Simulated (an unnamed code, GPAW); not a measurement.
**butane-1,4-diamine between two Ir chains: relaxation, then transmission at several levels**

Aim: the conductance of butane-1,4-diamine between two Ir chains after relaxation, and whether geometry, basis or functional moves it most.

Main program and level: GPAW 26.7.0 and the unnamed code; unnamed-code plane waves; relaxation of the junction with the lead ends held, in the first sound run; inputs show where later runs differ.

Most raw output is cut from this account.

**1. The structure**

The cell holds 34 atoms: 16 Ir, 2 N, 12 H and 4 C. Its edges and angles: a = 9.257 Å, b = 9.000 Å, c = 44.365 Å, α = 90.0°, β = 90.0°, γ = 90.0°. Regions: left lead, 8 atoms (8 Ir); channel, 18 atoms (2 N, 12 H and 4 C); right lead, 8 atoms (8 Ir). Vacuum lies along a and b. The structure is stacked along c, and the current runs across the ab planes.

**2. Relaxing the atoms**

Transmission follows bond lengths closely, so the atoms between the held lead ends are relaxed first, from a slightly shaken start that lets symmetry break.

File input.yaml:

```yaml
crystal:
  lattice:
    - [9.2571425044, 0.0, 0.0]
    - [0.0, 9.0, 0.0]
    - [0.0, 0.0, 44.3654945588]
  atoms:
    - { symbol: Ir, position: [0.5, 0.5, 0.0259210454] }
    - { symbol: Ir, position: [0.5, 0.5, 0.0777631363] }
    - { symbol: Ir, position: [0.5, 0.5, 0.1296052272] }
    - { symbol: Ir, position: [0.5, 0.5, 0.181447318] }
    - { symbol: Ir, position: [0.5, 0.5, 0.2332894089] }
    - { symbol: Ir, position: [0.5, 0.5, 0.2851314997] }
    - { symbol: Ir, position: [0.4998706145, 0.4958075443, 0.3387141481] }
    - { symbol: Ir, position: [0.5015613824, 0.5021451554, 0.3886750812] }
    - { symbol: "N", position: [0.4170529903, 0.5011235415, 0.4320180514] }
    - { symbol: H, position: [0.3491056296, 0.5924671216, 0.4340150545] }
    - { symbol: H, position: [0.3506972868, 0.4071864685, 0.4330890901] }
    - { symbol: H, position: [0.5873717834, 0.5989613029, 0.4541252981] }
    - { symbol: H, position: [0.5934617136, 0.3990057344, 0.4548535746] }
    - { symbol: C, position: [0.5213563565, 0.4981057967, 0.4572003418] }
    - { symbol: C, position: [0.4457757982, 0.5026369854, 0.4878073153] }
    - { symbol: H, position: [0.3770594438, 0.5964645875, 0.4890782044] }
    - { symbol: H, position: [0.3787114091, 0.3998396659, 0.4893217039] }
    - { symbol: H, position: [0.6239091486, 0.4003112261, 0.5106674902] }
    - { symbol: H, position: [0.6210396322, 0.5972055568, 0.5113036403] }
    - { symbol: C, position: [0.5483057658, 0.4986695111, 0.51307067] }
    - { symbol: C, position: [0.4774421163, 0.5024604732, 0.5429577638] }
    - { symbol: H, position: [0.4116281688, 0.4046028714, 0.5458904468] }
    - { symbol: H, position: [0.4069272577, 0.603826057, 0.5454580041] }
    - { symbol: H, position: [0.6504999307, 0.4062903362, 0.5658279461] }
    - { symbol: H, position: [0.6500969135, 0.5857500968, 0.566599103] }
    - { symbol: "N", position: [0.5886737044, 0.4952365213, 0.5679022017] }
    - { symbol: Ir, position: [0.5026343147, 0.4987429573, 0.6117158012] }
    - { symbol: Ir, position: [0.5004520533, 0.4943402626, 0.6612679654] }
    - { symbol: Ir, position: [0.5, 0.5, 0.7148685003] }
    - { symbol: Ir, position: [0.5, 0.5, 0.7667105911] }
    - { symbol: Ir, position: [0.5, 0.5, 0.818552682] }
    - { symbol: Ir, position: [0.5, 0.5, 0.8703947728] }
    - { symbol: Ir, position: [0.5, 0.5, 0.9222368637] }
    - { symbol: Ir, position: [0.5, 0.5, 0.9740789546] }
kpoints:
  mp_grid: { grid: [1, 1, 2] }
hamiltonian:
  xc: pbe
scf:
  occupations: { method: fermi_dirac, width: 0.1 }
relax:
  f_tol: 0.03
  max_steps: 80
  constraints: [{ sites: [0, 1, 2, 3, 4, 5, 28, 29, 30, 31, 32, 33] }]
```

Launch:

```bash
dft run input.yaml --threads 4 --pin off --max-ram 8192MiB --backend cpu --events-out ev --progress --plain --runs-dir out
```

Run time: 11 min. Hardware: 4 threads of Arm Neoverse V1, shared host; peak memory 6.1 GiB.

The steps of the relaxation (22 of 27):

| step | energy less that of the first step (eV) | largest force component (eV/Å) |
| --- | --- | --- |
| 1 | 0.0000 | 2.9176 |
| 2 | -0.7676 | 1.2851 |
| 3 | -1.1558 | 0.8439 |
| 5 | -1.6555 | 0.5181 |
| 6 | -1.8895 | 0.3238 |
| 7 | -2.0222 | 0.2643 |
| 8 | -2.0868 | 0.0699 |
| 10 | -2.1011 | 0.0459 |
| 11 | -2.1028 | 0.0720 |
| 12 | -2.1065 | 0.0269 |
| 13 | -2.1065 | 0.0266 |
| 15 | -2.1164 | 0.1996 |
| 16 | -2.1204 | 0.2764 |
| 17 | -2.1323 | 0.1830 |
| 18 | -2.1439 | 0.0360 |
| 20 | -2.1505 | 0.1199 |
| 21 | -2.1524 | 0.0662 |
| 22 | -2.1544 | 0.0254 |
| 23 | -2.1544 | 0.0253 |
| 25 | -2.1555 | 0.0351 |
| 26 | -2.1553 | 0.0467 |
| 27 | -2.1558 | 0.0112 |

Relaxation step 26 was tried and not accepted.

The atoms that moved most (Å):

| atom | dx | dy | dz | length |
| --- | --- | --- | --- | --- |
| Ir7 | -0.457 | -1.219 | -0.488 | 1.390 |
| Ir28 | 0.434 | -1.213 | 0.489 | 1.378 |
| H24 | -0.381 | -1.066 | 0.336 | 1.181 |
| H11 | 0.329 | -1.050 | -0.286 | 1.137 |
| H10 | 0.062 | -1.110 | -0.215 | 1.133 |
| H25 | -0.057 | -1.081 | 0.189 | 1.099 |
| N9 | 0.183 | -0.985 | -0.198 | 1.021 |
| N26 | -0.255 | -0.945 | 0.203 | 1.000 |

This step gave:

```
free energy         : -192870.5085 eV
smearing term TS    : 1.591 eV
symmetry operations : 1
```

The relaxation lowered the energy of the cell by 2.16 eV.

**3. Plane-wave reference (PBE)**

Plane waves give the reference curve, free of the bias of atom-centred orbitals.

This step: unnamed-code plane waves; Landauer transmission by layers, zero bias (unnamed code).

File input.yaml:

```yaml
crystal:
  lattice:
    - [9.2571425044, 0.0, 0.0]
    - [0.0, 9.0, 0.0]
    - [0.0, 0.0, 44.3654945588]
  atoms:
    - { symbol: Ir, position: [0.5, 0.5, 0.0259210454] }
    - { symbol: Ir, position: [0.5, 0.5, 0.0777631363] }
    - { symbol: Ir, position: [0.5, 0.5, 0.1296052272] }
    - { symbol: Ir, position: [0.5, 0.5, 0.181447318] }
    - { symbol: Ir, position: [0.5, 0.5, 0.2332894089] }
    - { symbol: Ir, position: [0.5, 0.5, 0.2851314997] }
    - { symbol: Ir, position: [0.4504675883, 0.36039229, 0.3277074504] }
    - { symbol: Ir, position: [0.4882350481, 0.4200747129, 0.376612871] }
    - { symbol: "N", position: [0.4368485545, 0.3916725928, 0.4275530921] }
    - { symbol: H, position: [0.3558037131, 0.4690871791, 0.4291657021] }
    - { symbol: H, position: [0.3862877063, 0.2904778605, 0.4266324945] }
    - { symbol: H, position: [0.593477513, 0.5033190848, 0.4536243451] }
    - { symbol: H, position: [0.6087561292, 0.3078649353, 0.4535059206] }
    - { symbol: C, position: [0.531136137, 0.3997656626, 0.4551924185] }
    - { symbol: C, position: [0.4494897183, 0.3935015609, 0.4858336221] }
    - { symbol: H, position: [0.375775953, 0.4895497474, 0.4871295754] }
    - { symbol: H, position: [0.3805845107, 0.2936149618, 0.4862042351] }
    - { symbol: H, position: [0.6153205243, 0.2910247036, 0.5138346231] }
    - { symbol: H, position: [0.6242143774, 0.4868089053, 0.5129074012] }
    - { symbol: C, position: [0.5485140486, 0.3924096629, 0.5142031598] }
    - { symbol: C, position: [0.4670227939, 0.4004787988, 0.5448458171] }
    - { symbol: H, position: [0.3874498742, 0.3103541106, 0.5465267641] }
    - { symbol: H, position: [0.4069127473, 0.5054175375, 0.5464200594] }
    - { symbol: H, position: [0.6093889015, 0.2878297603, 0.5734102871] }
    - { symbol: H, position: [0.6438973863, 0.4656602569, 0.5708625215] }
    - { symbol: "N", position: [0.5611187949, 0.3902054687, 0.5724821434] }
    - { symbol: Ir, position: [0.5105119208, 0.4200618852, 0.6234028361] }
    - { symbol: Ir, position: [0.5473576125, 0.3595805874, 0.6722969411] }
    - { symbol: Ir, position: [0.5, 0.5, 0.7148685003] }
    - { symbol: Ir, position: [0.5, 0.5, 0.7667105911] }
    - { symbol: Ir, position: [0.5, 0.5, 0.818552682] }
    - { symbol: Ir, position: [0.5, 0.5, 0.8703947728] }
    - { symbol: Ir, position: [0.5, 0.5, 0.9222368637] }
    - { symbol: Ir, position: [0.5, 0.5, 0.9740789546] }
kpoints:
  mp_grid: { grid: [1, 1, 2] }
hamiltonian:
  xc: pbe
scf:
  occupations: { method: fermi_dirac, width: 0.1 }
output:
  transmission:
    leads: [[0, 1]]
    e_range: [-2, 2]
    de: 0.025
    kmesh: [1, 1]
    reduced_basis: true
  write_potential: true
  write_density: true
  volumetric_format: npy
  elf: true
```

The job ended after 4.7 min (4 threads; peak memory 6.3 GiB).

This step gave:

```yaml
lead_level: 0 eV from the Fermi level
transmission_at_the_fermi_level_one_spin: 0.002911
open_channels_of_the_lead_at_the_fermi_level_one_spin: 6
step_of_the_potential_along_the_lead: 13.1 meV
offset_of_the_lead: 0 Å
filling_of_the_lead_less_its_bulk_value_in_size: 2.7 meV
conductance: 0.003093 G₀
```

One spin. The transmission, zone mean by energy, zero at the Fermi level:

| energy (eV) | transmission, zone mean |
| --- | --- |
| -2.000 | 2.1e-5 |
| -1.900 | 8.5e-4 |
| -1.800 | 5.2e-4 |
| -1.700 | 4.1e-4 |
| -1.600 | 6.6e-4 |
| -1.500 | 0.00115 |
| -1.400 | 4.2e-4 |
| -1.300 | 3.1e-4 |
| -1.200 | 2.6e-4 |
| -1.100 | 2.6e-4 |
| -1.000 | 3.2e-4 |
| -0.900 | 2.0e-4 |
| -0.800 | 1.7e-4 |
| -0.700 | 1.6e-4 |
| -0.600 | 1.7e-4 |
| -0.500 | 3.2e-4 |
| -0.400 | 0.00122 |
| -0.300 | 0.00526 |
| -0.200 | 0.00531 |
| -0.100 | 0.00368 |
| 0.000 | 0.00291 |
| 0.100 | 0.00445 |
| 0.200 | 0.00647 |
| 0.300 | 0.00822 |
| 0.400 | 0.00771 |
| 0.500 | 0.00640 |
| 0.600 | 0.00554 |
| 0.700 | 0.00498 |
| 0.800 | 0.00445 |
| 0.900 | 0.00371 |
| 1.000 | 0.00285 |
| 1.100 | 0.00330 |
| 1.200 | 0.00407 |
| 1.300 | 0.00518 |
| 1.400 | 0.00661 |
| 1.500 | 0.00819 |
| 1.600 | 0.00930 |
| 1.700 | 0.00860 |
| 1.800 | 0.00419 |
| 1.900 | 0.0580 |
| 1.950 | 0.997 |
| 2.000 | 0.314 |

One spin. Table of open channels, zone mean by energy, zero at the Fermi level:

| energy (eV) | open channels, zone mean |
| --- | --- |
| -2.000 | 3 |
| -1.800 | 4 |
| -1.600 | 4 |
| -1.400 | 6 |
| -1.200 | 6 |
| -1.000 | 2 |
| -0.800 | 6 |
| -0.600 | 6 |
| -0.400 | 6 |
| -0.200 | 6 |
| 0.000 | 6 |
| 0.200 | 4 |
| 0.400 | 4 |
| 0.600 | 4 |
| 0.800 | 4 |
| 1.000 | 3 |
| 1.200 | 3 |
| 1.400 | 3 |
| 1.600 | 3 |
| 1.800 | 3 |
| 2.000 | 3 |

Crystal 0, spin -, k parallel (0, 0); distinct values, listed up to 1.5 1/Å. Im kz of the slowest decaying states against energy, zero at the Fermi level:

| energy (eV) | decay 1 (Å⁻¹) | decay 2 (Å⁻¹) | decay 3 (Å⁻¹) | decay 4 (Å⁻¹) |
| --- | --- | --- | --- | --- |
| -2.0000 | 0.0788 | 0.552 | 0.553 | 1.33 |
| -1.7500 | 0.419 | 0.420 | 1.30 | 1.31 |
| -1.5000 | 0.194 | 0.195 | 1.28 | 1.28 |
| -1.2500 | 1.25 | 1.26 | 1.32 | 1.43 |
| -1.0000 | 2.9e-4 | 0.00117 | 1.23 | 1.23 |
| -0.7500 | 1.20 | 1.20 | 1.27 | 1.38 |
| -0.5000 | 1.17 | 1.18 | 1.24 | 1.35 |
| -0.2500 | 1.14 | 1.15 | 1.21 | 1.33 |
| 0.0000 | 1.12 | 1.12 | 1.18 | 1.30 |
| 0.2500 | 0.281 | 0.281 | 1.09 | 1.09 |
| 0.5000 | 0.412 | 0.412 | 1.06 | 1.06 |
| 0.7500 | 0.500 | 0.500 | 1.03 | 1.03 |
| 1.0000 | 0.0896 | 0.567 | 0.567 | 0.996 |
| 1.2500 | 0.212 | 0.620 | 0.620 | 0.964 |
| 1.5000 | 0.281 | 0.665 | 0.932 | 0.938 |
| 1.7500 | 0.330 | 0.703 | 0.703 | 0.898 |
| 2.0000 | 0.370 | 0.735 | 0.735 | 0.864 |

Crystal 0, spin -, k parallel (0, 0). The Re kz of states that move upwards by energy, zero at the Fermi level:

| energy (eV) | channel 1 (Å⁻¹) | channel 2 (Å⁻¹) | channel 3 (Å⁻¹) | channel 4 (Å⁻¹) | channel 5 (Å⁻¹) | channel 6 (Å⁻¹) |
| --- | --- | --- | --- | --- | --- | --- |
| -2.000 | -0.684 | -0.683 | 0.705 | - | - | - |
| -1.800 | -0.651 | -0.650 | 0.250 | 0.722 | - | - |
| -1.600 | -0.619 | -0.618 | 0.363 | 0.739 | - | - |
| -1.400 | -0.588 | -0.587 | 0.142 | 0.143 | 0.450 | 0.757 |
| -1.200 | -0.557 | -0.557 | 0.378 | 0.378 | 0.523 | 0.775 |
| -1.000 | 0.587 | 0.794 | - | - | - | - |
| -0.800 | -0.498 | -0.497 | 0.644 | 0.650 | 0.650 | 0.815 |
| -0.600 | -0.469 | -0.468 | 0.695 | 0.767 | 0.767 | 0.839 |
| -0.400 | -0.440 | -0.439 | 0.739 | 0.869 | 0.886 | 0.886 |
| -0.200 | -0.411 | -0.410 | 0.774 | 0.905 | 1.02 | 1.02 |
| 0.000 | -0.382 | -0.382 | 0.803 | 0.949 | 1.21 | 1.21 |
| 0.200 | -0.353 | -0.353 | 0.827 | 0.999 | - | - |
| 0.400 | -0.324 | -0.324 | 0.848 | 1.06 | - | - |
| 0.600 | -0.295 | -0.294 | 0.866 | 1.12 | - | - |
| 0.800 | -0.265 | -0.265 | 0.883 | 1.21 | - | - |
| 1.000 | -0.235 | -0.235 | 0.900 | - | - | - |
| 1.200 | -0.204 | -0.204 | 0.916 | - | - | - |
| 1.400 | -0.172 | -0.171 | 0.931 | - | - | - |
| 1.600 | -0.138 | -0.137 | 0.947 | - | - | - |
| 1.800 | -0.101 | -0.0997 | 0.962 | - | - | - |
| 2.000 | -0.0538 | -0.0524 | 0.977 | - | - | - |

The electrostatic potential energy of an electron (with the applied field's), less the Fermi level, planar mean oscillates, so the rows of the table below give means over windows of 1 Å about each position, cut where the curve ends. Its first 14 maxima inside the range that stand out by 2 % of the span (Å: eV): 2.4: 5.27, 4.6: 5.27, 7.0: 5.23, 9.2: 5.17, 11.5: 4.99, 13.6: 4.14, 15.7: 4.36, 17.9: 3.58, 19.5: 2.21, 20.9: 2.28, 22.2: 2.07, 23.5: 2.28, 24.8: 2.21, 26.5: 3.58. Its first 14 minima: 1.2: 3.51, 3.4: 3.50, 5.8: 3.48, 8.0: 3.44, 10.4: 3.32, 12.7: 3.01, 14.5: 2.81, 16.9: 2.44, 19.1: 1.55, 20.1: 1.18, 21.6: 1.08, 22.8: 1.08, 24.3: 1.18, 25.3: 1.55.

Electrostatic potential energy of an electron (with the applied field's), less the Fermi level, planar mean against z; means over each step:

z (Å), electrostatic potential energy of an electron (with the applied field's), less the Fermi level, planar mean (eV) and a bar from the least value:
```
        0       5.03 ##############################
        1       3.81 ###################
        2       4.82 ############################
        3       4.17 ######################
        4       4.33 ########################
        5       4.66 ###########################
        6       3.87 ####################
        7       4.96 #############################
        8       3.69 ##################
        9       4.82 ############################
       10       3.86 ####################
       11       4.27 #######################
       12       4.15 ######################
       13       3.40 ################
       14       3.50 #################
       15       3.44 ################
       16       3.71 ##################
       17       2.72 ##########
       18       3.40 ################
       19       1.97 ###
       20       1.64 
       21       1.90 ###
       22       1.65 
       23       1.60 
       24       1.66 #
       25       1.88 ##
       26       2.94 ############
       27       3.07 #############
       28       3.06 #############
       29       3.95 #####################
       30       3.10 #############
       31       3.75 ###################
       32       3.51 #################
       33       4.70 ###########################
       34       3.57 #################
       35       4.83 ############################
       36       3.89 ####################
       37       4.51 ##########################
       38       4.42 #########################
       39       4.05 #####################
       40       4.88 #############################
       41       3.76 ###################
       42       5.01 ##############################
       43       3.87 ####################
       44       4.53 ##########################
```

The valence density, planar mean oscillates, so the rows of the table below give means over windows of 2.22 Å about each position, cut where the curve ends. Its first 14 maxima inside the range that stand out by 2 % of the span (Å: e/Å³): 1.2: 0.174, 3.4: 0.173, 5.8: 0.174, 8.0: 0.173, 10.4: 0.175, 12.7: 0.173, 14.5: 0.176, 16.7: 0.177, 18.9: 0.0814, 20.1: 0.0681, 21.6: 0.0684, 22.8: 0.0684, 24.3: 0.0681, 25.4: 0.0814. Its first 14 minima: 2.4: 0.0273, 4.6: 0.0270, 7.0: 0.0273, 9.2: 0.0271, 11.5: 0.0276, 13.6: 0.0435, 15.7: 0.0325, 17.9: 0.0149, 19.7: 0.0498, 20.9: 0.0384, 22.2: 0.0477, 23.5: 0.0384, 24.7: 0.0498, 26.5: 0.0150.

Table of valence density, planar mean by z; means over each step:

| z (Å) | valence density, planar mean (e/Å³) |
| --- | --- |
| 1.11 | 0.0909 |
| 3.33 | 0.0909 |
| 5.55 | 0.0908 |
| 7.77 | 0.0907 |
| 9.99 | 0.0905 |
| 12.21 | 0.0916 |
| 14.43 | 0.0971 |
| 16.65 | 0.0922 |
| 18.87 | 0.0493 |
| 21.09 | 0.0545 |
| 23.31 | 0.0547 |
| 25.53 | 0.0486 |
| 27.75 | 0.0925 |
| 29.97 | 0.0977 |
| 32.19 | 0.0913 |
| 34.41 | 0.0903 |
| 36.63 | 0.0906 |
| 38.85 | 0.0908 |
| 41.07 | 0.0908 |
| 43.29 | 0.0965 |

ELF in the ca plane at fractional y = 0.400, with atoms of Ir and N and C within 0.2 Å of it. It is the smooth field of the valence electrons, not physical close to the nuclei.

Ten even steps from '0' (0.00) to '9' (0.89), each cell a mean:
```
00000000000000000000000000000000000000000000
00000000000000000000000000000000000000000000
00000000000000000000000000000000000000000000
00000000000000000000000000000000000000000000
00000000000000000000000000000000000000000000
00000000000000000011110000000000000000000111
11111111110000000122210000011100001221000343
22222222221111111233321000123310013553001576
23222333332222222344321000256530015775102688
33333433333433343344321110267642135555423764
34333433334444443467531354452266577217867843
45433434444466544576742798872499699659956988
34423444444577654666742995796797259878712667
33323444443477644467623862574465246434545522
33223333443356534445422567762135764101477510
22222233333344333444421257751014653000355310
11111112222344322334310035530002331000122100
00000000111233321122210002210000110000000000
00000000000122210011100000000000000000000000
00000000000011000000000000000000000000000000
00000000000000000000000000000000000000000000
00000000000000000000000000000000000000000000
00000000000000000000000000000000000000000000
00000000000000000000000000000000000000000000
```
Columns run along c (16.0 Å, from fractional 0.22 to 0.58 of the cell), rows up along a (9.3 Å). Atoms in or near the plane, at fractional coordinates: Ir at (0.38, 0.49), N at (0.43, 0.44), C at (0.46, 0.53), C at (0.49, 0.45), C at (0.51, 0.55), C at (0.54, 0.47), N at (0.57, 0.56).

Electrostatic potential energy in the ca plane at fractional y = 0.400, with atoms of Ir and N and C within 0.2 Å of it. With pseudopotentials it is smooth inside the atoms' cores, unlike the true potential.

Values in eV, 13 rows by 16 columns, each cell a mean:
```
  2   2   1   1   1   0   0   0   0   0   0   1   1   2   2   2
  2   2   1   1   1   0   0   0   0   0   0   1   1   2   2   2
  2   2   2   1   0   0   0   0   0   0   0   0   1   2   2   2
  2   2   2   1   0   0   0  -1  -1  -1  -2   0   1   2   1   1
  2   0  -1   0  -1  -4  -2  -4  -7  -2 -14  -4  -3  -3  -9 -15
 -5 -23 -26  -2  -6 -45  -9 -26 -40 -10 -51 -18 -37 -36 -37 -51
-32 -49 -51 -11 -33 -42 -35 -30 -27 -52 -22  -7 -49 -47 -25 -36
-32 -25 -27 -16 -46  -6 -33 -21  -6 -32  -4  -1 -16 -14  -2  -3
 -4   0  -1  -2  -7  -2  -3  -2  -1  -2   0   1   0   1   2   2
  2   2   1   0  -1  -1   0   0   0   0   0   1   2   2   2   2
  2   2   1   0   0   0   0   0   0   0   0   1   2   2   2   2
  2   2   1   1   0   0   0   0   0   0   1   1   1   2   2   2
  2   2   1   1   0   0   0   0   0   0   1   1   1   2   2   2
```
Columns run along c (16.0 Å, from fractional 0.33 to 0.69 of the cell; values clipped at the 3rd and 97th percentile), rows up along a (9.3 Å). Atoms in or near the plane, at fractional coordinates: Ir at (0.38, 0.49), N at (0.43, 0.44), C at (0.46, 0.53), C at (0.49, 0.45), C at (0.51, 0.55), C at (0.54, 0.47), N at (0.57, 0.56), Ir at (0.62, 0.51).

Valence density in the ca plane at fractional y = 0.400, with atoms of Ir and N and C within 0.2 Å of it. It is the smooth field of the valence electrons, not physical close to the nuclei.

Ten steps, logarithmic in the rise over the least value, from '0' (0.0 e/Å³) to '9' (8.7 e/Å³), each cell a mean:
```
00000000000000000000000000000000000000000000
00000000000000000000000000000000000000000000
00000000000000000000000000000000000000000000
00000000000000000000000000000000000000000000
00000000000000000000000000000000000000000000
00000000000000000000000000000000000000000000
00000000000010000011100000000011110000000000
00011110001222100133211111111223321110000000
00123321012444211356532233333356543221111111
11235543224565423477753367654578864333222223
23356654345666544578754589975689975444332344
45566666556666666667643699985689865555433455
67765556666555566654433589975456654455433345
78764345665333456532112357653333333333322233
57653224554211345321001233322111111222211122
34431112332100122210000011110000000111100011
12210001111000001000000000000000000000000000
00000000000000000000000000000000000000000000
00000000000000000000000000000000000000000000
00000000000000000000000000000000000000000000
00000000000000000000000000000000000000000000
00000000000000000000000000000000000000000000
00000000000000000000000000000000000000000000
00000000000000000000000000000000000000000000
```
Columns run along c (16.0 Å, from fractional 0.42 to 0.78 of the cell), rows up along a (9.3 Å). Atoms in or near the plane, at fractional coordinates: N at (0.43, 0.44), C at (0.46, 0.53), C at (0.49, 0.45), C at (0.51, 0.55), C at (0.54, 0.47), N at (0.57, 0.56), Ir at (0.62, 0.51).

The largest of the program's own error estimates on the conductance is 7.4 %. T at the Fermi level is 0.00291 of 6 open channels a spin, without spin-orbit coupling, which is large for these atoms.

(Continued in part 2 of 2.)

[Logs are printed without paths, hosts, clocks, repeated set-up lines and the standing remarks that a program may print on its own settings, such as how far it seeks lower states.]

[Hosts, paths, dates, database ids (printed as entryN), source tags and the programs' standing remarks are cut or masked in the printed files.]
